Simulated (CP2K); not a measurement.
# Near-edge X-ray absorption of tetrafluoroethylene by TDDFT, part 2 of 2

Wanted: line positions and strengths at the C K and F K edges of tetrafluoroethylene.

CP2K 2026.2; core excitations of tetrafluoroethylene by linear-response TDDFT with core-valence separation.

So far. Step 2 (Relaxing the start structure): The optimisation converged. Bond lengths (Å): F1–C2 1.341, C2–F3 1.337, C2–C4 1.343, C4–F5 1.341, C4–F6 1.337. Step 4 (GW2X correction, C K edge): Against PBEh(45%) in aug-cc-pVDZ, the leading line moves by +6.46 eV, to 292.69 eV.

### Step 6. GW2X correction, F K edge

Level of this step: core excitations by linear-response TDDFT with core-valence separation, all-electron GAPW, PBEh(45%), GW2X correction of the core level (CP2K).

Changed: GW2X switched on. The orbitals of the earlier run with this functional and basis are copied in, so most of the SCF is skipped.

Input file run.inp:

```
&GLOBAL
  PROJECT mol
  RUN_TYPE ENERGY
  PRINT_LEVEL LOW
  PREFERRED_DIAG_LIBRARY SCALAPACK
&END GLOBAL
&FORCE_EVAL
  &DFT
    BASIS_SET_FILE_NAME EMSL_BASIS_SETS
    POTENTIAL_FILE_NAME POTENTIAL
    AUTO_BASIS RI_XAS MEDIUM
    CHARGE 0
    &MGRID
      CUTOFF 300
      REL_CUTOFF 50
      NGRIDS 5
    &END MGRID
    &QS
      METHOD GAPW
    &END QS
    &POISSON
      PERIODIC NONE
      PSOLVER WAVELET
    &END POISSON
    &SCF
      SCF_GUESS RESTART
      EPS_SCF 1.0E-07
      MAX_SCF 60
    &END SCF
    &XC
      &XC_FUNCTIONAL
        &HYB_GGA_XC_PBEH
          _BETA 0.45
        &END HYB_GGA_XC_PBEH
      &END XC_FUNCTIONAL
      &HF
        FRACTION 0.45
        &MEMORY
          MAX_MEMORY 3000
        &END MEMORY
      &END HF
    &END XC
    &XAS_TDP
      &DONOR_STATES
        DEFINE_EXCITED BY_INDEX
        ATOM_LIST 1
        STATE_TYPES 1s
        N_SEARCH 6
        LOCALIZE
      &END DONOR_STATES
      TAMM_DANCOFF T
      N_EXCITED 30
      GRID F 150 200
      &KERNEL
        RI_REGION 3
        &XC_FUNCTIONAL
          &HYB_GGA_XC_PBEH
            _BETA 0.45
          &END HYB_GGA_XC_PBEH
        &END XC_FUNCTIONAL
        &EXACT_EXCHANGE
          FRACTION 0.45
        &END EXACT_EXCHANGE
      &END KERNEL
      &GW2X
      &END GW2X
    &END XAS_TDP
    &LOCALIZE
    &END LOCALIZE
  &END DFT
  &SUBSYS
    &CELL
      ABC 11 11 11
      PERIODIC NONE
    &END CELL
    &TOPOLOGY
      &CENTER_COORDINATES
      &END CENTER_COORDINATES
    &END TOPOLOGY
    &COORD
      F    -1.369580    0.002751    1.184969
      C    -0.669897   -0.018322    0.040595
      F    -1.479435   -0.092630   -1.020888
      C     0.669897    0.018322   -0.040595
      F     1.369580   -0.002751   -1.184969
      F     1.479435    0.092630    1.020889
    &END COORD
    &KIND F
      BASIS_SET aug-cc-pVDZ
      POTENTIAL ALL
    &END KIND
    &KIND C
      BASIS_SET aug-cc-pVDZ
      POTENTIAL ALL
    &END KIND
  &END SUBSYS
&END FORCE_EVAL
```

Command:

```console
$ OMP_NUM_THREADS=2 cp2k.psmp -i run.inp -o run.out
```

Numbers of over 12 decimals in the logs are rounded to 6 here.

What it wrote:

```text
 [... SCF ...]
 Total energy:                                              -475.116137
 [...]
  # Start of calculations for donor state of type 1s for atom   1 of kind F
    The following localized MO(s) have been associated with the donor state(s)
    based on the overlap with the components of a minimal STO basis:
                                             Spin   MO index     overlap(sum)
                                                1          2          0.99777
[...]
4                        0.000026
      Final GW2X shift for this donor MO (eV):   6.545693
    Calculations done:
    First singlet XAS excitation energy (eV):                690.277403
    Ionization potentials for XPS (GW2X):                    694.300742
  !===========================================================================!
  !     End of TDDFPT driven X-rays absorption spectroscopy calculations      !
  !===========================================================================!
 ENERGY| Total FORCE_EVAL ( QS ) energy [hartree]           -473.452995
```

Elapsed: 12 s, on 2 threads of Arm Neoverse V1, shared host; peak memory 1.2 GiB; 21 s of CPU time.

The closing ENERGY line (-473.453 Ha) differs from the SCF total energy (-475.116 Ha); it is printed after the GW2X step and isn't used here.

Against PBEh(45%) in aug-cc-pVDZ, the leading line moves by +6.55 eV, to 690.28 eV.

| atom | GW2X shift (eV) | core ionisation energy (eV) | leading line (eV) | term value (eV) |
| --- | --- | --- | --- | --- |
| F1 | 6.55 | 694.30 | 690.28 | 4.02 |

### Step 7. Another functional, C K edge

Changed: functional from PBEh(45%) to PBEh(60%).

Input file run.inp:

```
&GLOBAL
  PROJECT mol
  RUN_TYPE ENERGY
  PRINT_LEVEL LOW
  PREFERRED_DIAG_LIBRARY SCALAPACK
&END GLOBAL
&FORCE_EVAL
  &DFT
    BASIS_SET_FILE_NAME EMSL_BASIS_SETS
    POTENTIAL_FILE_NAME POTENTIAL
    AUTO_BASIS RI_XAS MEDIUM
    CHARGE 0
    &MGRID
      CUTOFF 300
      REL_CUTOFF 50
      NGRIDS 5
    &END MGRID
    &QS
      METHOD GAPW
    &END QS
    &POISSON
      PERIODIC NONE
      PSOLVER WAVELET
    &END POISSON
    &SCF
      SCF_GUESS ATOMIC
      EPS_SCF 1.0E-07
      MAX_SCF 60
    &END SCF
    &XC
      &XC_FUNCTIONAL
        &HYB_GGA_XC_PBEH
          _BETA 0.60
        &END HYB_GGA_XC_PBEH
      &END XC_FUNCTIONAL
      &HF
        FRACTION 0.6
        &MEMORY
          MAX_MEMORY 3000
        &END MEMORY
      &END HF
    &END XC
    &XAS_TDP
      &DONOR_STATES
        DEFINE_EXCITED BY_INDEX
        ATOM_LIST 2
        STATE_TYPES 1s
        N_SEARCH 6
        LOCALIZE
      &END DONOR_STATES
      TAMM_DANCOFF T
      N_EXCITED 30
      GRID C 150 200
      &KERNEL
        RI_REGION 3
        &XC_FUNCTIONAL
          &HYB_GGA_XC_PBEH
            _BETA 0.60
          &END HYB_GGA_XC_PBEH
        &END XC_FUNCTIONAL
        &EXACT_EXCHANGE
          FRACTION 0.6
        &END EXACT_EXCHANGE
      &END KERNEL
    &END XAS_TDP
    &LOCALIZE
    &END LOCALIZE
  &END DFT
  &SUBSYS
    &CELL
      ABC 11 11 11
      PERIODIC NONE
    &END CELL
    &TOPOLOGY
      &CENTER_COORDINATES
      &END CENTER_COORDINATES
    &END TOPOLOGY
    &COORD
      F    -1.369580    0.002751    1.184969
      C    -0.669897   -0.018322    0.040595
      F    -1.479435   -0.092630   -1.020888
      C     0.669897    0.018322   -0.040595
      F     1.369580   -0.002751   -1.184969
      F     1.479435    0.092630    1.020889
    &END COORD
    &KIND F
      BASIS_SET aug-cc-pVDZ
      POTENTIAL ALL
    &END KIND
    &KIND C
      BASIS_SET aug-cc-pVDZ
      POTENTIAL ALL
    &END KIND
  &END SUBSYS
&END FORCE_EVAL
```

What it wrote:

```text
 [... SCF ...]
 Total energy:                                              -475.118651
 [...]
  # Start of calculations for donor state of type 1s for atom   2 of kind C
    The following localized MO(s) have been associated with the donor state(s)
    based on the overlap with the components of a minimal STO basis:
                                             Spin   MO index     overlap(sum)
                                                1          5          0.99727
    The next best overlap for spin 1 is 0.00000 for MO with index    1
    Mulliken population analysis retricted to the associated MO(s) yields:
                                                  Spin  MO index     charge
                                                     1         5      0.998
    Calculations done:
    First singlet XAS excitation energy (eV):                290.057202
  !===========================================================================!
  !     End of TDDFPT driven X-rays absorption spectroscopy calculations      !
  !===========================================================================!
 ENERGY| Total FORCE_EVAL ( QS ) energy [hartree]           -475.118651
```

Elapsed: 31 s, on 2 threads; peak memory 1.3 GiB.

Against PBEh(45%) in aug-cc-pVDZ, the leading line moves by +3.83 eV, to 290.06 eV; the strength of C2's goes from 0.0658 to 0.0724. The next line of C2 over the strength cut lies 1.26 eV higher, against 1.08.

### Step 8. GW2X on another functional, C K edge

Changed: functional from PBEh(45%) to PBEh(60%) and GW2X switched on. The orbitals of the earlier run with this functional and basis are copied in, so most of the SCF is skipped.

Input file run.inp:

```
&GLOBAL
  PROJECT mol
  RUN_TYPE ENERGY
  PRINT_LEVEL LOW
  PREFERRED_DIAG_LIBRARY SCALAPACK
&END GLOBAL
&FORCE_EVAL
  &DFT
    BASIS_SET_FILE_NAME EMSL_BASIS_SETS
    POTENTIAL_FILE_NAME POTENTIAL
    AUTO_BASIS RI_XAS MEDIUM
    CHARGE 0
    &MGRID
      CUTOFF 300
      REL_CUTOFF 50
      NGRIDS 5
    &END MGRID
    &QS
      METHOD GAPW
    &END QS
    &POISSON
      PERIODIC NONE
      PSOLVER WAVELET
    &END POISSON
    &SCF
      SCF_GUESS RESTART
      EPS_SCF 1.0E-07
      MAX_SCF 60
    &END SCF
    &XC
      &XC_FUNCTIONAL
        &HYB_GGA_XC_PBEH
          _BETA 0.60
        &END HYB_GGA_XC_PBEH
      &END XC_FUNCTIONAL
      &HF
        FRACTION 0.6
        &MEMORY
          MAX_MEMORY 3000
        &END MEMORY
      &END HF
    &END XC
    &XAS_TDP
      &DONOR_STATES
        DEFINE_EXCITED BY_INDEX
        ATOM_LIST 2
        STATE_TYPES 1s
        N_SEARCH 6
        LOCALIZE
      &END DONOR_STATES
      TAMM_DANCOFF T
      N_EXCITED 30
      GRID C 150 200
      &KERNEL
        RI_REGION 3
        &XC_FUNCTIONAL
          &HYB_GGA_XC_PBEH
            _BETA 0.60
          &END HYB_GGA_XC_PBEH
        &END XC_FUNCTIONAL
        &EXACT_EXCHANGE
          FRACTION 0.6
        &END EXACT_EXCHANGE
      &END KERNEL
      &GW2X
      &END GW2X
    &END XAS_TDP
    &LOCALIZE
    &END LOCALIZE
  &END DFT
  &SUBSYS
    &CELL
      ABC 11 11 11
      PERIODIC NONE
    &END CELL
    &TOPOLOGY
      &CENTER_COORDINATES
      &END CENTER_COORDINATES
    &END TOPOLOGY
    &COORD
      F    -1.369580    0.002751    1.184969
      C    -0.669897   -0.018322    0.040595
      F    -1.479435   -0.092630   -1.020888
      C     0.669897    0.018322   -0.040595
      F     1.369580   -0.002751   -1.184969
      F     1.479435    0.092630    1.020889
    &END COORD
    &KIND F
      BASIS_SET aug-cc-pVDZ
      POTENTIAL ALL
    &END KIND
    &KIND C
      BASIS_SET aug-cc-pVDZ
      POTENTIAL ALL
    &END KIND
  &END SUBSYS
&END FORCE_EVAL
```

What it wrote:

```text
 [... SCF ...]
 Total energy:                                              -475.118651
 [...]
  # Start of calculations for donor state of type 1s for atom   2 of kind C
    The following localized MO(s) have been associated with the donor state(s)
    based on the overlap with the components of a minimal STO basis:
                                             Spin   MO index     overlap(sum)
                                                1          5          0.99727
[...]
4                        0.000001
      Final GW2X shift for this donor MO (eV):   1.109826
    Calculations done:
    First singlet XAS excitation energy (eV):                291.167028
    Ionization potentials for XPS (GW2X):                    298.579277
  !===========================================================================!
  !     End of TDDFPT driven X-rays absorption spectroscopy calculations      !
  !===========================================================================!
 ENERGY| Total FORCE_EVAL ( QS ) energy [hartree]           -473.461531
```

It took 14 s on 2 threads; peak memory 1.2 GiB; 22 s of CPU time.

The closing ENERGY line (-473.462 Ha) differs from the SCF total energy (-475.119 Ha); it is printed after the GW2X step and isn't used here.

Against PBEh(45%) in aug-cc-pVDZ, the leading line moves by +4.94 eV, to 291.17 eV. The next line of C2 over the strength cut lies 1.26 eV higher, against 1.08.

| atom | GW2X shift (eV) | core ionisation energy (eV) | leading line (eV) | term value (eV) |
| --- | --- | --- | --- | --- |
| C2 | 1.11 | 298.58 | 291.17 | 7.41 |

### Step 9. Another basis, F K edge

Changed: basis from aug-cc-pVDZ to pc-2.

Input file run.inp:

```
&GLOBAL
  PROJECT mol
  RUN_TYPE ENERGY
  PRINT_LEVEL LOW
  PREFERRED_DIAG_LIBRARY SCALAPACK
&END GLOBAL
&FORCE_EVAL
  &DFT
    BASIS_SET_FILE_NAME EMSL_BASIS_SETS
    POTENTIAL_FILE_NAME POTENTIAL
    AUTO_BASIS RI_XAS MEDIUM
    CHARGE 0
    &MGRID
      CUTOFF 300
      REL_CUTOFF 50
      NGRIDS 5
    &END MGRID
    &QS
      METHOD GAPW
    &END QS
    &POISSON
      PERIODIC NONE
      PSOLVER WAVELET
    &END POISSON
    &SCF
      SCF_GUESS ATOMIC
      EPS_SCF 1.0E-07
      MAX_SCF 60
    &END SCF
    &XC
      &XC_FUNCTIONAL
        &HYB_GGA_XC_PBEH
          _BETA 0.45
        &END HYB_GGA_XC_PBEH
      &END XC_FUNCTIONAL
      &HF
        FRACTION 0.45
        &MEMORY
          MAX_MEMORY 3000
        &END MEMORY
      &END HF
    &END XC
    &XAS_TDP
      &DONOR_STATES
        DEFINE_EXCITED BY_INDEX
        ATOM_LIST 1
        STATE_TYPES 1s
        N_SEARCH 6
        LOCALIZE
      &END DONOR_STATES
      TAMM_DANCOFF T
      N_EXCITED 30
      GRID F 150 200
      &KERNEL
        RI_REGION 3
        &XC_FUNCTIONAL
          &HYB_GGA_XC_PBEH
            _BETA 0.45
          &END HYB_GGA_XC_PBEH
        &END XC_FUNCTIONAL
        &EXACT_EXCHANGE
          FRACTION 0.45
        &END EXACT_EXCHANGE
      &END KERNEL
    &END XAS_TDP
    &LOCALIZE
    &END LOCALIZE
  &END DFT
  &SUBSYS
    &CELL
      ABC 11 11 11
      PERIODIC NONE
    &END CELL
    &TOPOLOGY
      &CENTER_COORDINATES
      &END CENTER_COORDINATES
    &END TOPOLOGY
    &COORD
      F    -1.369580    0.002751    1.184969
      C    -0.669897   -0.018322    0.040595
      F    -1.479435   -0.092630   -1.020888
      C     0.669897    0.018322   -0.040595
      F     1.369580   -0.002751   -1.184969
      F     1.479435    0.092630    1.020889
    &END COORD
    &KIND F
      BASIS_SET pc-2
      POTENTIAL ALL
    &END KIND
    &KIND C
      BASIS_SET pc-2
      POTENTIAL ALL
    &END KIND
  &END SUBSYS
&END FORCE_EVAL
```

What it wrote:

```text
 [... SCF ...]
 Total energy:                                              -475.257688
 [...]
  # Start of calculations for donor state of type 1s for atom   1 of kind F
    The following localized MO(s) have been associated with the donor state(s)
    based on the overlap with the components of a minimal STO basis:
                                             Spin   MO index     overlap(sum)
                                                1          2          0.99935
    The next best overlap for spin 1 is 0.00000 for MO with index    1
    Mulliken population analysis retricted to the associated MO(s) yields:
                                                  Spin  MO index     charge
                                                     1         2      1.000
    Calculations done:
    First singlet XAS excitation energy (eV):                683.112304
  !===========================================================================!
  !     End of TDDFPT driven X-rays absorption spectroscopy calculations      !
  !===========================================================================!
 ENERGY| Total FORCE_EVAL ( QS ) energy [hartree]           -475.257688
```

Run time: 38 s. Hardware: 2 threads; peak memory 1.6 GiB; 67 s of CPU time.

Against PBEh(45%) in aug-cc-pVDZ, the leading line moves by -0.62 eV, to 683.11 eV; the strength of F1's goes from 0.0342 to 0.0372. The next line of F1 over the strength cut lies 1.06 eV higher, against 1.15.

| atom | energy (eV) | states | strength, one atom |
| --- | --- | --- | --- |
| F1 (bonded to C), 4 alike | 683.11 | 1 | 0.0372 |
|  | 684.17 | 1 | 0.0097 |
|  | 685.82 | 1 | 0.0078 |
|  | 687.58 | 1 | 0.0030 |

### Step 10. Another basis, C K edge

Changed: basis from aug-cc-pVDZ to 6-31G*.

Input file run.inp:

```
&GLOBAL
  PROJECT mol
  RUN_TYPE ENERGY
  PRINT_LEVEL LOW
  PREFERRED_DIAG_LIBRARY SCALAPACK
&END GLOBAL
&FORCE_EVAL
  &DFT
    BASIS_SET_FILE_NAME EMSL_BASIS_SETS
    POTENTIAL_FILE_NAME POTENTIAL
    AUTO_BASIS RI_XAS MEDIUM
    CHARGE 0
    &MGRID
      CUTOFF 300
      REL_CUTOFF 50
      NGRIDS 5
    &END MGRID
    &QS
      METHOD GAPW
    &END QS
    &POISSON
      PERIODIC NONE
      PSOLVER WAVELET
    &END POISSON
    &SCF
      SCF_GUESS ATOMIC
      EPS_SCF 1.0E-07
      MAX_SCF 60
    &END SCF
    &XC
      &XC_FUNCTIONAL
        &HYB_GGA_XC_PBEH
          _BETA 0.45
        &END HYB_GGA_XC_PBEH
      &END XC_FUNCTIONAL
      &HF
        FRACTION 0.45
        &MEMORY
          MAX_MEMORY 3000
        &END MEMORY
      &END HF
    &END XC
    &XAS_TDP
      &DONOR_STATES
        DEFINE_EXCITED BY_INDEX
        ATOM_LIST 2
        STATE_TYPES 1s
        N_SEARCH 6
        LOCALIZE
      &END DONOR_STATES
      TAMM_DANCOFF T
      N_EXCITED 30
      GRID C 150 200
      &KERNEL
        RI_REGION 3
        &XC_FUNCTIONAL
          &HYB_GGA_XC_PBEH
            _BETA 0.45
          &END HYB_GGA_XC_PBEH
        &END XC_FUNCTIONAL
        &EXACT_EXCHANGE
          FRACTION 0.45
        &END EXACT_EXCHANGE
      &END KERNEL
    &END XAS_TDP
    &LOCALIZE
    &END LOCALIZE
  &END DFT
  &SUBSYS
    &CELL
      ABC 11 11 11
      PERIODIC NONE
    &END CELL
    &TOPOLOGY
      &CENTER_COORDINATES
      &END CENTER_COORDINATES
    &END TOPOLOGY
    &COORD
      F    -1.369580    0.002751    1.184969
      C    -0.669897   -0.018322    0.040595
      F    -1.479435   -0.092630   -1.020888
      C     0.669897    0.018322   -0.040595
      F     1.369580   -0.002751   -1.184969
      F     1.479435    0.092630    1.020889
    &END COORD
    &KIND F
      BASIS_SET 6-31G*
      POTENTIAL ALL
    &END KIND
    &KIND C
      BASIS_SET 6-31G*
      POTENTIAL ALL
    &END KIND
  &END SUBSYS
&END FORCE_EVAL
```

What it wrote:

```text
 [... SCF ...]
 Total energy:                                              -475.042121
 [...]
  # Start of calculations for donor state of type 1s for atom   2 of kind C
    The following localized MO(s) have been associated with the donor state(s)
    based on the overlap with the components of a minimal STO basis:
                                             Spin   MO index     overlap(sum)
                                                1          5          0.99949
    The next best overlap for spin 1 is 0.00000 for MO with index    1
    Mulliken population analysis retricted to the associated MO(s) yields:
                                                  Spin  MO index     charge
                                                     1         5      1.000
    Calculations done:
    First singlet XAS excitation energy (eV):                286.220826
  !===========================================================================!
  !     End of TDDFPT driven X-rays absorption spectroscopy calculations      !
  !===========================================================================!
 ENERGY| Total FORCE_EVAL ( QS ) energy [hartree]           -475.042121
```

Elapsed: 17 s, on 2 threads; peak memory 1 GiB; 27 s of CPU time.

Against PBEh(45%) in aug-cc-pVDZ, the leading line moves by -0.01 eV, to 286.22 eV. The next line of C2 over the strength cut lies 1.19 eV higher, against 1.08.

| atom | energy (eV) | states | strength, one atom |
| --- | --- | --- | --- |
| C2 (bonded to C and 2 F), 2 alike | 286.22 | 1 | 0.0653 |
|  | 287.41 | 1 | 0.0552 |
|  | 289.54 | 1 | 0.0281 |
|  | 292.12 | 1 | 0.0239 |

### Step 11. The C K edge level by level

| level | exact exchange (%) | C2 (eV) |
| --- | --- | --- |
| PBEh(45%) | 45 | 286.23 |
| PBEh(60%) | 60 | 290.06 |
| PBEh(45%) + GW2X | 45 | 292.69 |
| PBEh(60%) + GW2X | 60 | 291.17 |

Leading lines.

### Step 12. The F K edge level by level

| level | exact exchange (%) | F1 (eV) |
| --- | --- | --- |
| PBEh(45%) | 45 | 683.73 |
| PBEh(45%) + GW2X | 45 | 690.28 |

Leading lines.

### Step 13. Summary of results

```yaml
c_1s_ionisation_energy_pbeh_45_gw2x: C2 298.21 eV
f_1s_ionisation_energy_pbeh_45_gw2x: F1 694.30 eV
c_k_edge_leading_lines_pbeh_45_gw2x: C2 292.69 eV
f_k_edge_leading_lines_pbeh_45_gw2x: F1 690.28 eV
```

What this shows: With GW2X the ionisation energy of C2 follows the functional less (298.21 and 298.58 eV) than the term value does (5.52 and 7.41 eV). At the C K edge the leading line of C2 moves from 286.2 eV (PBEh(45%)) to 290.1 eV (PBEh(60%)); with GW2X it lies at 292.7 eV (PBEh(45%)) and 291.2 eV (PBEh(60%)). Lines are vertical, at one geometry, with no vibrational structure. GW2X ionisation energies and lines can be off by 1 to 2 eV either way, and a good line position may hide errors that cancel. These values hold no scalar relativity, about 0.1 eV for C 1s. Rydberg lines, and the discretised continuum above threshold, depend on the basis and the box.

[Banner, clock and machine lines of the logs are left out without a mark of their own.]

[Logs are printed without paths, hosts, clocks, repeated set-up lines and the standing remarks that a program may print on its own settings, such as how far it seeks lower states.]

[Hosts, paths, dates, database ids (printed as entryN), source tags and the programs' standing remarks are cut or masked in the printed files.]
